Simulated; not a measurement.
# Lattice dynamics of CrTe2 monolayer (2H), part 2 of 3

Wanted: phonon frequencies of CrTe2 monolayer (2H) and what follows from them.

DFT PBE, scalar-relativistic, plane waves, PAW.

So far. Step 4 (Tight relaxation): The largest force component left is 0.23 meV/Å, within the tolerances set.

### 5. Modes at Γ

The zone centre comes first: it holds the modes that light can see, as far as symmetry allows. The response to a homogeneous field gives the Born charges and the dielectric tensor, and its change with displacement the Raman tensors.

input.yaml reads:

```yaml
crystal:
  lattice:
    - [3.4816133192, 0.0, 0.0]
    - [-1.7408066596, 3.0151655806, 0.0]
    - [0.0, 0.0, 31.0]
  atoms:
    - { symbol: Cr, position: [0.3333333333, 0.6666666667, 0.3225806452] }
    - { symbol: Te, position: [0.6666666667, 0.3333333333, 0.3776519681] }
    - { symbol: Te, position: [0.6666666667, 0.3333333333, 0.2675093223] }
  periodic: [true, true, false]
kpoints:
  mp_grid: { grid: [12, 12, 1] }
hamiltonian:
  xc: pbe
scf:
  occupations: { method: fixed }
output:
  eigenvalues: true
phonons:
  method: dfpt
  dielectric: true
  raman: true
```

On the command line:

```sh
> dft run input.yaml --threads 8 --pin off --max-ram 14336MiB --backend cpu --events-out ev --progress --plain --runs-dir out
```

Numbers of over 12 decimals in the logs are rounded to 6 here.

The log of the run:

```text
Warning: phonons.dielectric: true without phonons.rigid_motions: the static dielectric tensor ε⁰ will be withheld (ε∞, Z* and the rows of modes are given); for a crystal or a slab, whose only rigid motions are the translations, set phonons.rigid_motions: translations
Warning: crystal.symmetry: narrowed to the stabiliser of the run's FFT grids — unitary ops 12 → 6. A phonons.method: dfpt run fills in the rows of the dynamical matrix that it does not solve by its symmetry operations, which is exact only for operations that map its FFT grids onto themselves: filled in by any other, the frequencies could depend on the order in which like atoms are typed, or, by more than the grids' own error, on where the crystal sits among the grids' points. Excluded: 6 operations. The run can therefore solve more perturbations, solve them on more k-points, or both, and cost more. [rest of the remark cut]
[...]
Crystal: 3 atoms, lattice volume = 325.427 Å³
Basis set: ecut = 420 eV, 6337 PW (Γ), exchange–correlation on 48×48×432 points (8 copies of the dense FFT grid, shifted against one another)
Bands: 28, of which v1, the nominal top of the filled ones, is band 23 counted from 1 (22 counted from 0)
Symmetry: 12 space group operations
k-points: 43 of 144 (irreducible under 2 space group operations, time reversal used)
[...]
SCF iter   1: F=—  HF=-17337.892980 eV  |F-HF|=—  |Δ(HF+E_count)|=         —  Δρ=1.68e-3  dr2=6.20e-3  ethr=1.77e-3  ⟨swp⟩=7.5  Hψ=5687  notcnv=0  defer=124
[...]
SCF iter  10: F=-17337.893548 eV  HF=-17337.893548 eV  |F-HF|=8.73e-11  |Δ(HF+E_count)|=   1.91e-9  Δρ=7.18e-8  dr2=9.93e-12  ethr=1.00e-12  ⟨swp⟩=27.7  Hψ=12421  notcnv=0
SCF 1 converged in 10 iterations: F = -17337.893548 eV  dr2 = 9.93e-12
[...]
DFPT response loops at Γ: preconditioner auto → none (the input reference at scf.mixing.eps_inf says where Resta's filter doesn't serve); β = 0.50; Broyden in place of MSR1
── the response to a field inside a basis, on 16×16×2 k-points: an SCF that follows is theirs, and a resumed run solves both again ──
Bands: 24, of which v1, the nominal top of the filled ones, is band 23 counted from 1 (22 counted from 0)
k-points: 136
[...]
Eigensolver: Dense (136 Hₖ)
SCF iter   1: F=—  HF=-17337.880464 eV  |F-HF|=—  |Δ(HF+E_count)|=         —  Δρ=5.85e-5  dr2=3.69e-6  ethr=1.00e-1
[...]
SCF iter   7: F=-17337.880469 eV  HF=-17337.880469 eV  |F-HF|=2.55e-11  |Δ(HF+E_count)|=  2.40e-10  Δρ=1.30e-7  dr2=8.81e-11  ethr=1.00e-12
SCF 1 converged in 7 iterations: F = -17337.880469 eV  dr2 = 8.81e-11
[...]
SCF converged after 10 iterations
Free energy (F): -17337.893548 eV
[...]
Internal energy: -17337.893548 eV  (E = F + TS)
E sigma→0 (E₀):  -17337.893548 eV
Fermi energy:    -4.818689 eV
[...]
--- Band table (eV; the first three rows and the last of 43) ---
  k-point 0: bands = [... 19 lower, -6.0494, -5.4590, -5.4590, -5.0758, -1.7224 (-1.7224°), -1.7224 (-1.7224°), -1.7175, -1.7175, ... 1 higher]
  k-point 1: bands = [... 19 lower, -6.0071, -5.5494, -5.4780, -5.0846, -2.3068, -2.2448, -1.9534, -1.7394, ... 1 higher]
  k-point 2: bands = [... 19 lower, -5.8875, -5.7846, -5.6639, -5.1471, -3.2212, -3.0296, -2.4948, -1.7833, ... 1 higher]
  k-point 42: bands = [... 19 lower, -7.6279, -7.4882, -5.9871, -5.0291, -4.0429, -3.7972, -3.3803, -2.1272, ... 1 higher]
  ° read free of the cell's end (the report's vacuum.weakly_bound_levels)
--- Phonons (Γ-DFPT): 6 representative perturbations + reference, on 43 of 144 k-points (Σ response iterations 30) ---
  ASR residual: 3.772e-5 → 0.000e0 eV/Å²; symmetrization residual: 5.458e-5 eV/Å²
  The last average, over the group as it would stand without the narrowing to the FFT grids, took up to 2.636e-6 eV/Å² of the zone centre's force constants
  ASR residual per site (eV/Å²): 3.77e-5 2.16e-5 2.69e-5
  Γ frequencies (cm⁻¹): 0.00 0.00 0.00 102.94 102.94 161.30 262.82 262.82 330.60
  ε∞ (high-frequency dielectric tensor):
        7.017300     0.000000    -0.000000
        0.000000     7.017300     0.000000
       -0.000000     0.000000     1.199413
  α∞ (the layer's polarisability for a field applied outside it; Å, Gaussian; ε∞ is over the cell's 31.000 Å):
       14.844088     0.000000    -0.000000
        0.000000    14.844088     0.000000
       -0.000000     0.000000     0.491932
  ε⁰ (static dielectric tensor): not given — the deck does not say what the cell's rigid motions are, and on a molecule in a box or a wire the rigid rotations would enter the sum over the modes at Γ. For a crystal or a slab, whose only rigid motions are the translations, set phonons.rigid_motions: translations.
  Born effective charges Z* (e; rows j = field, columns β = displacement):
    site 0:
        -4.09833   -0.00000   -0.00000
        -0.00000   -4.09833   -0.00000
         0.00000   -0.00000   -0.14141
    site 1:
         2.04916    0.00000   -0.00000
         0.00000    2.04916    0.00000
        -0.00000    0.00000    0.07070
    site 2:
         2.04916   -0.00000    0.00000
         0.00000    2.04916    0.00000
        -0.00000    0.00000    0.07070
  Z* charge neutrality: 1.396e-3 e pre-enforcement
  solved inside a basis spanned on kpoints, on 16×16×2 k-points transformed towards the longest dipole: ε∞ is read to err by 2.6e-2, Z* by 1.8e-2 e (field_mesh: kpoints solves on kpoints); Z* is corrected for what the basis lacks
  Raman tensors (in the event stream and the table raman_tensors.tsv): an entry may err by 2.6e0 Å², one of the second-order susceptibility by 5.1e0 pm/V (basis, points and sum rule); their sum over the sites missed zero by 2.190e-3 Å² ahead of its enforcement
  optical modes at Γ without the LO–TO term, one row a degenerate level:
      ω (cm⁻¹)  modes    IR ((D/Å)²/amu)  static Raman (Å⁴/amu)  depolarisation
        102.94      2             0.0000                 0.2278           0.750
        161.30      1             0.0000               425.7997           0.118
        262.82      2            17.9420               124.2761           0.750
        330.60      1             0.0107                 0.0000               —
```

Elapsed: 4.6 min, on 8 threads of Intel Xeon 6975P-C (Granite Rapids), shared host; peak memory 3.9 GiB; 32 min of CPU time.

Reading the cycles: dr2 is the Hartree energy of the density residual (eV), the measure of convergence; HF is the Harris–Foulkes estimate of the energy, which meets the free energy F at convergence.

This step gave:

| Item | Value |
| --- | --- |
| sum-rule residual before enforcement | 3.77e-5 eV/Å² |
| miss of the charge sum rule | 0.001396 e |
| estimated error of the dielectric tensor | 0.02583 |
| estimated error of the Born charges | 0.01826 e |
| point group | -6m2 |
| highest optical mode at the zone centre (no LO-TO term) | 330.6 cm⁻¹ |
| lowest optical zone-centre mode | 102.9 cm⁻¹ |
| largest Born charge (third of the trace) | -2.779 e |

Without the LO-TO term. Patterns of degenerate modes are one choice out of their space. The modes at Γ (shares of kinetic energy by element, %):

| mode | frequency (cm⁻¹) | symmetry | Cr % | Te % |
| --- | --- | --- | --- | --- |
| 1 | 0.0 | acoustic | 17 | 83 |
| 2 | 0.0 | acoustic | 17 | 83 |
| 3 | 0.0 | acoustic | 17 | 83 |
| 4 | 102.9 | E'' | 0 | 100 |
| 5 | 102.9 | E'' | 0 | 100 |
| 6 | 161.3 | A1' | 0 | 100 |
| 7 | 262.8 | E' | 83 | 17 |
| 8 | 262.8 | E' | 83 | 17 |
| 9 | 330.6 | A2'' | 83 | 17 |

Displacements in mode 5 (102.9 cm⁻¹), the largest set to 1:
```
Cr1  0.00  0.00  0.00
Te2  0.24  1.00  0.00
Te3 -0.24 -1.00  0.00
```

Displacements in mode 7 (262.8 cm⁻¹), the largest set to 1:
```
Cr1  0.00  1.00  0.00
Te2  0.00 -0.20  0.00
Te3  0.00 -0.20  0.00
```

High-frequency dielectric tensor, averaged over the cell of height 31.0 Å or as lengthened by the program, vacuum included. Tensor:

|  | x | y | z |
| --- | --- | --- | --- |
| x | 7.017 | 0 | 0 |
| y | 0 | 7.017 | 0 |
| z | 0 | 0 | 1.199 |

Born charge (rows field, columns displacement) (e), principal values of the symmetric part by kind of site:

| atom | atoms with these values | low | middle | high | mean |
| --- | --- | --- | --- | --- | --- |
| Cr1 | 1 | -4.10 | -4.10 | -0.14 | -2.78 |
| Te2 | 2 | 0.07 | 2.05 | 2.05 | 1.39 |

In full for Cr1:

```
-4.10  0.00  0.00
 0.00 -4.10  0.00
 0.00  0.00 -0.14
```

Transverse modes. Lines of the infrared spectrum (strongest = 100):

| position (cm⁻¹) | label | relative intensity |
| --- | --- | --- |
| 103 | E'' | 0.0 |
| 161 | A1' | 0.0 |
| 263 | E' | 100 |
| 331 | A2'' | 0.1 |

Activity x (w_L - w)^4 (n + 1)/w, 532 nm, 300 K; the tensors are static ones, while 532 nm light lies above the computed direct gap, where resonance would change the heights. Raman lines, with heights relative to the strongest:

| position (cm⁻¹) | label | relative intensity |
| --- | --- | --- |
| 103 | E'' | 0.1 |
| 161 | A1' | 100 |
| 263 | E' | 13 |
| 331 | A2'' | 0.0 |

Before it was imposed, the acoustic sum rule was missed by 3.8e-5 eV/Å² and the charge sum rule by 0.0014 e. Small misses are needed for a sound result but don't prove that mesh and cutoff are converged. The lowest optical mode is real, 103 cm⁻¹.

(Continued in part 3 of 3.)

[Logs are printed without paths, hosts, clocks, repeated set-up lines and the standing remarks that a program may print on its own settings, such as how far it seeks lower states.]

[Hosts, paths, dates, database ids (printed as entryN), source tags and the programs' standing remarks are cut or masked in the printed files.]
